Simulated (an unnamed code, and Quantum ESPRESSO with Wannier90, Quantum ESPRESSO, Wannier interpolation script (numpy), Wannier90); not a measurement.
# 2H NiCl2 monolayer in the unnamed code and in Quantum ESPRESSO with Wannier90

The same cell of 2H NiCl2 monolayer goes through two programs. Which numbers are robust?

Program: unnamed code, and Quantum ESPRESSO with Wannier90. Level of theory: PBE with U = 3 eV on Ni, plane waves, spinors with spin–orbit coupling; Wannier interpolation. Results are calculated unless marked as measured.

**1. Starting point**

The cell holds 3 atoms: 1 Ni and 2 Cl. Its edges and angles: a = 2.879 Å, b = 2.879 Å, c = 15.930 Å, α = 90.0°, β = 90.0°, γ = 120.0°. own sheet built from covalent radii, 13 A of vacuum; start for a relaxation. Vacuum lies along c.

Structure file:

```cif
data_structure
_symmetry_space_group_name_H-M 'P 1'
_symmetry_Int_Tables_number 1
_cell_length_a 2.8792
_cell_length_b 2.8792
_cell_length_c 15.9300
_cell_angle_alpha 90.000
_cell_angle_beta 90.000
_cell_angle_gamma 120.000
_cell_volume 114.37
loop_
_atom_site_label
_atom_site_type_symbol
_atom_site_fract_x
_atom_site_fract_y
_atom_site_fract_z
_atom_site_occupancy
Ni1 Ni 0.00000 0.00000 0.50000 1
Cl2 Cl 0.33333 0.66667 0.59187 1
Cl3 Cl 0.33333 0.66667 0.40813 1
```

 

**2. Coarse relaxation**

The built sheet is only a guess, so atoms and in-plane cell are relaxed first, cheaply: no spin–orbit coupling and a coarse mesh. The height of the cell is held.

The input, input.yaml:

```yaml
crystal:
  lattice:
    - [2.87924, 0.0, 0.0]
    - [-1.43962, 2.493495, 0.0]
    - [0.0, 0.0, 15.93]
  atoms:
    - { symbol: Ni, position: [0.0, 0.0, 0.5], spin: 2.0 }
    - { symbol: Cl, position: [0.33333333, 0.66666667, 0.59187424] }
    - { symbol: Cl, position: [0.33333333, 0.66666667, 0.40812576] }
magnetization:
  spin_polarized: true
kpoints:
  mp_grid: { grid: [7, 7, 1] }
scf:
  occupations: { method: fermi_dirac, width: 0.05 }
  max_iter: 100
hamiltonian:
  xc: pbe
  hubbard: { sites: [{ species: Ni, l: d, u_eff: 3.0 }] }
relax:
  adjacent_minimum: "off"
  f_tol: 0.05
  max_steps: 40
  cell: { fix: [c, alpha, beta] }
```

Run with:

```console
dft run input.yaml --threads 4 --pin off --max-ram 10240MiB --backend cpu --events-out ev --progress --plain --runs-dir out
```

Numbers of over 12 decimals in the logs are rounded to 6 here.

Output:

```text
Ni: projections on atomic orbitals take those of the free atom [Ne] 3s2 3p6 3d8 4s2, of charge +0.00 (hamiltonian.pseudopotentials.projection_atoms); the dataset's partial waves leave at most 1.6e-6 of an orbital's norm unspanned inside its sphere
[...]
cell:  # Å, volume = 158.3247 Å³
    - [3.387670, 2.8223543623645575e-17, 0]
    - [-1.693835, 2.933808, 0]
    - [0, 0, 15.93]
  atoms:
    - { symbol: Ni, position: [3.700743442989875e-17, 3.2895496857430804e-17, 0.5] }
    - { symbol: Cl, position: [0.333333, 0.666667, 0.594326] }
    - { symbol: Cl, position: [0.333333, 0.666667, 0.405674] }
[key lines of the parts left out:]
SCF converged after 9 iterations
Magnetization: 2.0000 μB (17.0000 up, 15.0000 down)
Free energy (F): -7999.005661 eV
Fermi energy:    -1.867086 eV
P = ⅓ Tr σ = 0.0014 GPa (0.014 kbar)
```

Run time: 16 s. Hardware: 4 threads of Arm Neoverse V1, shared host; peak memory 0.37 GiB; 57 s of CPU time.

The steps of the relaxation:

| step | energy less that of the first step (eV) | largest force component (eV/Å) | pressure (GPa) | volume (Å³) |
| --- | --- | --- | --- | --- |
| 1 | 0.0000 | 2.6656 | 16.24 | 114.37 |
| 2 | -1.1291 | 1.3528 | 8.72 | 125.78 |
| 3 | -1.7314 | 0.4404 | 3.65 | 137.87 |
| 4 | -1.9352 | 0.1711 | 0.71 | 150.41 |
| 5 | -1.9439 | 0.0335 | 0.03 | 153.04 |
| 6 | -1.9440 | 0.0016 | -0.05 | 153.20 |
| 7* | -1.9967 | 0.0005 | 0.58 | 153.20 |
| 8 | -2.0087 | 0.0057 | 0.19 | 156.70 |
| 9 | -2.0099 | 0.0010 | 0.01 | 158.32 |
| 10* | -2.0102 | 0.0009 | 0.00 | 158.32 |

Relaxation steps marked * repeat the geometry before them on a plane-wave basis chosen anew for their cell, so energy and pressure can jump there.

Forces are held to the 12 operations that the run works with; a distortion that breaks them can't arise in this run.

| cell as run | before | after | change |
| --- | --- | --- | --- |
| a (Å) | 2.879 | 3.388 | +17.7 % |
| b (Å) | 2.879 | 3.388 | +17.7 % |

The atoms that moved most (Å, along periodic axes as changes of fractional coordinates times the final cell, across vacuum about the mean position):

| atom | dx | dy | dz | length |
| --- | --- | --- | --- | --- |
| Cl2 | 0.000 | 0.000 | 0.039 | 0.039 |
| Cl3 | 0.000 | 0.000 | -0.039 | 0.039 |

The relaxed structure:

```
Ni Cl
1.0
     3.38767    0.00000    0.00000
    -1.69384    2.93381    0.00000
     0.00000    0.00000   15.93000
Ni Cl
1 2
Direct
  0.00000 0.00000 0.50000
  0.33333 0.66667 0.59433
  0.33333 0.66667 0.40567
```

**3. Relaxation**

A finer mesh and a tighter force limit finish the relaxation; a new start also renews the basis for the changed cell.

input.yaml, the sections that differ from step 2:

```yaml
crystal:
  lattice:
    - [3.3876701717, 0.0, 0.0]
    - [-1.6938350858, 2.9338084283, 0.0]
    - [0.0, 0.0, 15.93]
  atoms:
    - { symbol: Ni, position: [0.0, 0.0, 0.5], spin: 2.0 }
    - { symbol: Cl, position: [0.3333333333, 0.6666666667, 0.594326133] }
    - { symbol: Cl, position: [0.3333333333, 0.6666666667, 0.405673867] }
kpoints:
  mp_grid: { grid: [8, 8, 1] }
relax:
  adjacent_minimum: "off"
  f_tol: 0.01
  max_steps: 60
  cell: { fix: [c, alpha, beta] }
# magnetization, scf, hamiltonian: as in step 2
```

Output:

```text
[...]
Crystal: 3 atoms, lattice volume = 158.325 Å³
Basis set: ecut = 420 eV, 3137 PW (Γ), exchange–correlation on 48×48×216 points (8 copies of the dense FFT grid, shifted against one another)
Bands: 21, of which v1, the nominal top of the filled ones, is band 16 counted from 1 (15 counted from 0)
Symmetry: 12 space group operations
[...]
--- Relaxed structure (1 steps of the walk, 1 accepted, 1 SCFs on fresh bases) ---
[...]
cell:  # Å, volume = 158.3247 Å³
    - [3.387670, -2.8867532148089272e-11, 0.0]
    - [-1.693835, 2.933808, 0.0]
    - [0.0, 0.0, 15.93]
  atoms:
    - { symbol: Ni, position: [0.0, -2.8783559898885975e-17, 0.5] }
    - { symbol: Cl, position: [0.333333, 0.666667, 0.594326] }
    - { symbol: Cl, position: [0.333333, 0.666667, 0.405673867] }
[key lines of the parts left out:]
SCF converged after 9 iterations
Magnetization: 2.0000 μB (17.0000 up, 15.0000 down)
Free energy (F): -7999.005726 eV
Fermi energy:    -1.871932 eV
P = ⅓ Tr σ = 0.0013 GPa (0.013 kbar)
```

It took 6 s on 4 threads; peak memory 0.38 GiB; 22 s of CPU time.

Little changed from the start: no atom moved by 0.005 Å and no cell edge by 0.1 %.

The relaxations use PAW potentials, the runs below norm-conserving ones.

**4. The state with spin–orbit coupling, the unnamed code**

Anomalous and spin Hall currents need spin–orbit coupling here, so the states are spinors from the start. The run fixes the density and the energy scale for the windows of the Wannier step. With the coupling on, the direction of the moments lowers the symmetry and decides which components may be finite. A path through the zone is solved too, as a test for the model.

Starting order: parallel moments, majority spin along (0.00, 0.00, 1.00).

The input, input.yaml:

```yaml
crystal:
  lattice:
    - [3.3876701717, 0.0, 0.0]
    - [-1.6938350858, 2.9338084283, 0.0]
    - [0.0, 0.0, 15.93]
  atoms:
    - { symbol: Ni, position: [0.0, 0.0, 0.5], spin: 2.0, spin_axis: [0.0, 0.0, 1.0] }
    - { symbol: Cl, position: [0.3333333333, 0.6666666667, 0.594326133] }
    - { symbol: Cl, position: [0.3333333333, 0.6666666667, 0.405673867] }
kpoints:
  mp_grid: { grid: [7, 7, 1] }
  band_path:
    path:
      - [0.0, 0.0, 0.0]
      - [0.5, 0.0, 0.0]
      - [0.3333333333, 0.3333333333, 0.0]
      - [0.0, 0.0, 0.0]
    npoints: 15
scf:
  occupations: { method: fermi_dirac, width: 0.05 }
  n_extra_bands: 6
  max_iter: 120
hamiltonian:
  xc: pbe
  pseudopotentials: { kind: nc_fr }
  hubbard: { sites: [{ species: Ni, l: d, u_eff: 3.0 }] }
magnetization:
  noncollinear: true
  spin_orbit: true
basis:
  ecutwfc: 1070.0
output:
  write_bands: true
  eigenvalues: true
checkpoint:
  write: ck
```

Output:

```text
Warning: basis.ecutwfc = 1070 eV is below the records' recommended 1333.357926 eV, and the density's cutoff is lower with it unless basis.ecutrho_ratio is high enough to keep the records' density cutoff: compare with a run at a higher cutoff
[...]
Crystal: 3 atoms, lattice volume = 158.325 Å³
Basis set: ecut = 1070 eV, 12499 PW (Γ)
[...]
k-point 1: bands = [... 28 lower, -3.0637, -2.9102, -2.8358, -2.5602, -1.2674, -1.0371, 2.5041, 2.7156, ... 2 higher]
  k-point 2: bands = [... 28 lower, -3.4503, -3.4100, -3.0519, -2.9919, -1.1138, -0.8478, 3.1579, 3.4318, ... 2 higher]
  k-point 11: bands = [... 28 lower, -3.8672, -3.7703, -3.3102, -2.9835, -0.9479, -0.7383, 3.2746, 3.5027, ... 2 higher]
Occupation matrices written to <dir>
[key lines of the parts left out:]
SCF converged after 18 iterations
Magnetization: |M| = 1.9830 μB,  M = (-0.0000, -0.0000, +1.9830) μB
Free energy (F): -5457.810429 eV
Fermi energy:    -1.850709 eV
```

The job ended after 83 s (4 threads; peak memory 2.6 GiB).

This step gave:

```yaml
fermi_energy: -1.851 eV
gap_the_smaller_of_mesh_and_path: 1.007 eV
magnetization: 1.983 μB
```

The run ends ferromagnetic, in the typed pattern.

The cutoff lies under the one recommended for these potentials, to save time; total energies need not be converged at it.

**5. Topological invariants**

The run restarts from the converged density, follows the filled states over planes of the zone, and reads parities where the symmetry of the state allows it.

input.yaml, the sections that differ from step 4:

```yaml
kpoints:
  mp_grid: { grid: [7, 7, 1] }
checkpoint:
  read: ck
output:
  topological_invariants: true
# crystal, scf, hamiltonian, magnetization, basis: as in step 4
```

Output:

```text
[...]
Crystal: 3 atoms, lattice volume = 158.325 Å³
Basis set: ecut = 1070 eV, 12499 PW (Γ)
Bands: 38, of which v1, the nominal top of the filled ones, is band 32 counted from 1 (31 counted from 0)
Symmetry: 6 space group operations + 6 with time reversal
[...]
k-points: 12 of 49 (time reversal used)
[...]
the run has no time-reversal symmetry; each plane has a Chern number C
  bands 32 and 33 are separated throughout the plane, as estimated from the states at the SCF's k-points
  smallest direct gap kept (no minimum is searched for): 1.1007 eV, known to 5.5e-4 eV, at k = (0.0000, 0.0000, 0.0000) in reciprocal vectors
  plane       C
  k3 = 0      0
[key lines of the parts left out:]
Converged-ψ floor refinement (derivative, response, wavefunction or occupation consumer): ⟨swp⟩=8.7  Hψ=2111  notcnv=0
SCF converged after 3 iterations
Magnetization: |M| = 1.9830 μB,  M = (-0.0000, +0.0000, +1.9830) μB
Free energy (F): -5457.810429 eV
Fermi energy:    -1.850794 eV
```

The job ended after 76 s (4 threads; peak memory 2.1 GiB).

Planes of the zone:

| normal | place | result |
| --- | --- | --- |
| b3 | centre | Chern number 0 |

All planes carry Chern number 0, so the filled bands give no quantised Hall current.

**6. Wannier functions**

The dense sums are done on a tight-binding model made from this coarse mesh. The frozen window covers the Fermi energy, where the model has to be best; the outer window reaches high to give the trial orbitals states to project on.

Trial orbitals: Ni 4s, Ni 3d, Cl 3s and Cl 3p (28 spinor functions). The windows are counted from -1.83 eV, midway between the highest filled and the lowest empty state of the run before: outer to 10.6 eV above it, frozen to 3.5 eV.

input.yaml: that of step 5 with these lines changed.

```diff
@@ -26,3 +26,12 @@
   read: ck
+  post_process_only: true
 output:
-  topological_invariants: true
+  wannier:
+    kmesh: [5, 5, 1]
+    projections:
+      - { species: Ni, l: s, shell: 4 }
+      - { species: Ni, l: d, shell: 3 }
+      - { species: Cl, l: s, shell: 3 }
+      - { species: Cl, l: p, shell: 3 }
+    seedname: w
+    disentanglement: { window: [-17.74, 8.78], frozen_window: [-17.74, 1.66] }
```

Output:

```text
[...]
davidson cushion auto → off  (block headroom 6 ≥ Hubbard manifold empty extent 2; pin scf.eigensolver.cushion to override)
Crystal: 3 atoms, lattice volume = 158.325 Å³
Basis set: ecut = 1070 eV, 12499 PW (Γ)
Bands: 38, of which v1, the nominal top of the filled ones, is band 32 counted from 1 (31 counted from 0)
Symmetry: 6 space group operations + 6 with time reversal
[...]
--- Band table (eV; the first three rows and the last of 12) ---
  k-point 0: bands = [... 28 lower, -2.8247, -2.8156, -2.3390, -2.3376, -1.2369, -1.1046, 1.8183, 2.0122, ... 2 higher]
  k-point 1: bands = [... 28 lower, -3.0637, -2.9102, -2.8358, -2.5602, -1.2674, -1.0371, 2.5041, 2.7156, ... 2 higher]
  k-point 2: bands = [... 28 lower, -3.4503, -3.4100, -3.0519, -2.9919, -1.1138, -0.8478, 3.1579, 3.4318, ... 2 higher]
  k-point 11: bands = [... 28 lower, -3.8672, -3.7703, -3.3102, -2.9835, -0.9479, -0.7383, 3.2746, 3.5027, ... 2 higher]
[key lines of the parts left out:]
Magnetization: |M| = 1.9830 μB,  M = (-0.0000, -0.0000, +1.9830) μB
Free energy (F): -5457.810429 eV
Fermi energy:    -1.850709 eV
```

Wall time 63 s (4 threads); peak memory 1.9 GiB.

The run warns that some states missed the solver's threshold; the test on the path below shows whether that reached the model.

The run wrote the overlaps, projections and energies for the next step.

**7. Interpolation on dense meshes**

Now the model is summed over the zone. Several meshes show the convergence; the finer ones use the symmetry of the state to skip equivalent points.

A script picks the subspace from the projections, lowers the spread by a short descent, and takes spin and orbital operators from the orthonormalised projections. Pairs of states closer than 0.02 eV are damped in the spin and orbital sums (the key broadening serves the optics alone). Meshes are rounded to multiples of the Wannier mesh, and the results are averaged over the point group, which imposes its zeros and equalities. The tops of the windows are set anew from the energies on the Wannier mesh. The cell holds 15.9 Å along the normal, vacuum included. Logs give S/cm of that cell; tables and results give the sheet's conductance, and components with a current or field along the normal have no meaning. The axis is that of the majority spin, which the programs print as a positive magnetization.

The input, berry.in:

```
seed = w
model = projections
fermi_energy = -1.83409
temperature = 100
threads = 4
moments = -0.000 -0.000 1.478  -0.000 -0.000 0.193  -0.000 0.000 0.193
meshes = 55 55 1  120 120 1  180 180 1
reduce_mesh = true
outer_window = -17.74 8.39
frozen_window = -17.74 1.67
subspace_iterations = 15
spread_steps = 150
start = atomic
broadening = 0.05
plane = -0.5 -0.5 -0.0  1 0 0  0 1 0
plane_points = 61
tight_binding_limit = true
bands_file = bands.tsv
path = 0 0 0  0.5 -0 0  0.33333333 0.33333333 0  0 0 0
check_window = 2.0
```

Run with:

```console
python berry.py berry.in
```

Output:

```text
Wannier interpolation of Berry-phase quantities

 bands 52, functions 28, k-points 25 (5 5 1), neighbours 8
 states in the outer window: 37 to 43; frozen: 26 to 26
 subspace: Omega_I = 21.7165 A^2 after 15 iterations; least singular value of the projections 4.89e-01; spread descent 125 steps; share on the trial orbitals 0.9935
 total spread 25.7033 A^2
   n      centre (A)                     spread (A^2)
   1    0.0000    0.0005    7.9650     2.5393
   2    0.0000    0.0010    7.9650     2.7121
   3    0.0000    0.0003    7.9650     0.4517
   4    0.0000    0.0005    7.9650     0.4734
   5    0.0000   -0.0005    7.9650     0.4162
   6    0.0000   -0.0022    7.9650     0.4964
[...]
sums are averaged over 12 operations of the point group (6 with time reversal)

 bands on the path within 2.0 eV of the Fermi level: miss against the run's own, r.m.s. 3.6 meV, largest 14 meV (674 levels)
 model ready after 3 s

 anomalous Hall conductivity at the Fermi level (S/cm)
   mesh            T = 0: yz          zx          xy    |  T: yz          zx          xy       seconds   points summed
   55   55    1          0.0         0.0         0.0  |         0.0         0.0         0.0       1.2      3025
  120  120    1          0.0         0.0        -0.1  |         0.0         0.0        -0.1       1.1      2725
  180  180    1          0.0         0.0        -0.1  |         0.0         0.0        -0.1       2.2      5875
 mesh 55 55 1: spin Hall z:xy x:yz y:zx      -0.4      -2.2      -2.0; orbital      -9.8      -5.4     -23.3; Nernst   0.000   0.000   0.000
 mesh 120 120 1: spin Hall z:xy x:yz y:zx      -0.4      -2.2      -2.0; orbital      -9.8      -5.4     -23.3; Nernst   0.000   0.000   0.000
 mesh 180 180 1: spin Hall z:xy x:yz y:zx      -0.4      -2.2      -2.0; orbital      -9.8      -5.4     -23.3; Nernst   0.000   0.000   0.000
 without the off-diagonal position elements, mesh 120 120 1, at T:         0.0         0.0        -0.1
 largest part removed by the averaging on the shifted mesh 55 55 1 (noise of model and mesh): ahc 0, shc 0, ohc 0

 at the Fermi level, T = 100 K: states below 24.000, density of states 0.000 /eV a cell
[...]
plasma energies xx yy zz (eV):    0.000    0.000    0.000
 spin moment of the model (muB):    0.000    0.000    1.985
 orbital moment about the atoms (muB):   0.0000   0.0000   0.0297
 spin Hall conductivity ((hbar/e) S/cm); rows current, columns field
   x         0.0        0.0        0.0
             0.0        0.0       -2.2
             0.0        2.0        0.0
   y         0.0        0.0        2.2
             0.0        0.0        0.0
            -2.0        0.0        0.0
   z         0.0       -0.4        0.0
             0.4        0.0        0.0
             0.0        0.0        0.0
 orbital (atom-centred) Hall conductivity ((hbar/e) S/cm); rows current, columns field
   x         0.0        0.0        0.0
             0.0        0.0       -5.4
             0.0       23.3        0.0
   y         0.0        0.0        5.4
             0.0        0.0        0.0
           -23.3        0.0        0.0
   z         0.0       -9.8        0.0
             9.8        0.0        0.0
             0.0        0.0        0.0
[...]
curvature map on 61 x 61 points: largest |Omega| x y z (A^2)        0.0        0.0        0.7

 done after 10 s
```

Wall time 9.9 s (4 threads); peak memory 0.13 GiB.

The model follows the run's bands within 2.0 eV of the Fermi energy to 3.6 meV r.m.s. and 14 meV at worst, inside the 50 and 400 meV that were set as limits.

On the meshes from coarse to fine the Hall conductance at 100 K reads 0.000, 0.000 and 0.000 e²/h. The value is small.

On the meshes from coarse to fine the spin Hall component z:xy at 100 K reads -0.002, -0.002 and -0.002 (hbar/e) e²/h. The value is small.

T = 100 K, mesh [180, 180, 1]. Table of anomalous Hall conductivity, xy by shift of the Fermi energy, zero at the neutral filling:

shift of the Fermi energy (eV), anomalous Hall conductivity, xy (e²/h) and a bar from the least value:
```
    -1.50       0.02 ###############
    -1.35      -0.45 ########
    -1.20      -0.87 #
    -1.05      -0.97 
    -0.95       0.04 ###############
    -0.80       0.03 ###############
    -0.65       0.02 ##############
    -0.50       0.08 ###############
    -0.35       0.00 ##############
    -0.20       0.00 ##############
    -0.05       0.00 ##############
     0.00       0.00 ##############
     0.05       0.00 ##############
     0.20       0.00 ##############
     0.35       0.00 ##############
     0.50       0.00 ##############
     0.65       0.98 ############################
     0.80       0.57 ######################
     0.95       0.54 ######################
     1.05       1.08 ##############################
     1.20       0.00 ##############
     1.35       0.00 ##############
     1.50       0.00 ##############
```

T = 100 K, mesh [180, 180, 1]. Spin Hall conductivity, z:xy against shift of the Fermi energy, zero at the neutral filling:

| shift of the Fermi energy (eV) | spin Hall conductivity, z:xy ((hbar/e) e²/h) |
| --- | --- |
| -1.50 | -0.05 |
| -1.40 | 0.174 |
| -1.35 | 0.27 |
| -1.25 | 0.599 |
| -1.20 | 0.456 |
| -1.10 | 0.601 |
| -1.00 | 0.136 |
| -0.95 | 0.021 |
| -0.85 | 0.015 |
| -0.75 | 0.01 |
| -0.70 | 0.008 |
| -0.60 | 0.006 |
| -0.55 | 0.009 |
| -0.45 | -0.001 |
| -0.35 | -0.002 |
| -0.30 | -0.002 |
| -0.20 | -0.002 |
| -0.10 | -0.002 |
| -0.05 | -0.002 |
| 0.00 | -0.002 |
| 0.05 | -0.002 |
| 0.10 | -0.002 |
| 0.20 | -0.002 |
| 0.30 | -0.002 |
| 0.35 | -0.002 |
| 0.45 | -0.002 |
| 0.55 | -0.021 |
| 0.60 | 0.153 |
| 0.70 | 0.539 |
| 0.75 | 0.376 |
| 0.85 | 0.263 |
| 0.95 | 0.256 |
| 1.00 | 0.216 |
| 1.10 | 0.146 |
| 1.20 | -0.003 |
| 1.25 | -0.003 |
| 1.35 | -0.003 |
| 1.40 | -0.003 |
| 1.50 | -0.003 |

(Continued in part 2 of 2.)

[Logs and program files are shortened in this print: banners, set-up blocks, solver, clock and traceback lines can be left out without a mark of their own.]

[Logs are printed without paths, hosts, clocks, repeated set-up lines and the standing remarks that a program may print on its own settings, such as how far it seeks lower states.]

[Hosts, paths, dates, database ids (printed as entryN), source tags and the programs' standing remarks are cut or masked in the printed files.]

[Where a cell is said to come from a database of computed structures, the database is the Materials Project.]

[Lattice constants of own cells that a recipe calls measured were typed without a cited source.]

[This study's Quantum ESPRESSO runs used version 7.5.]
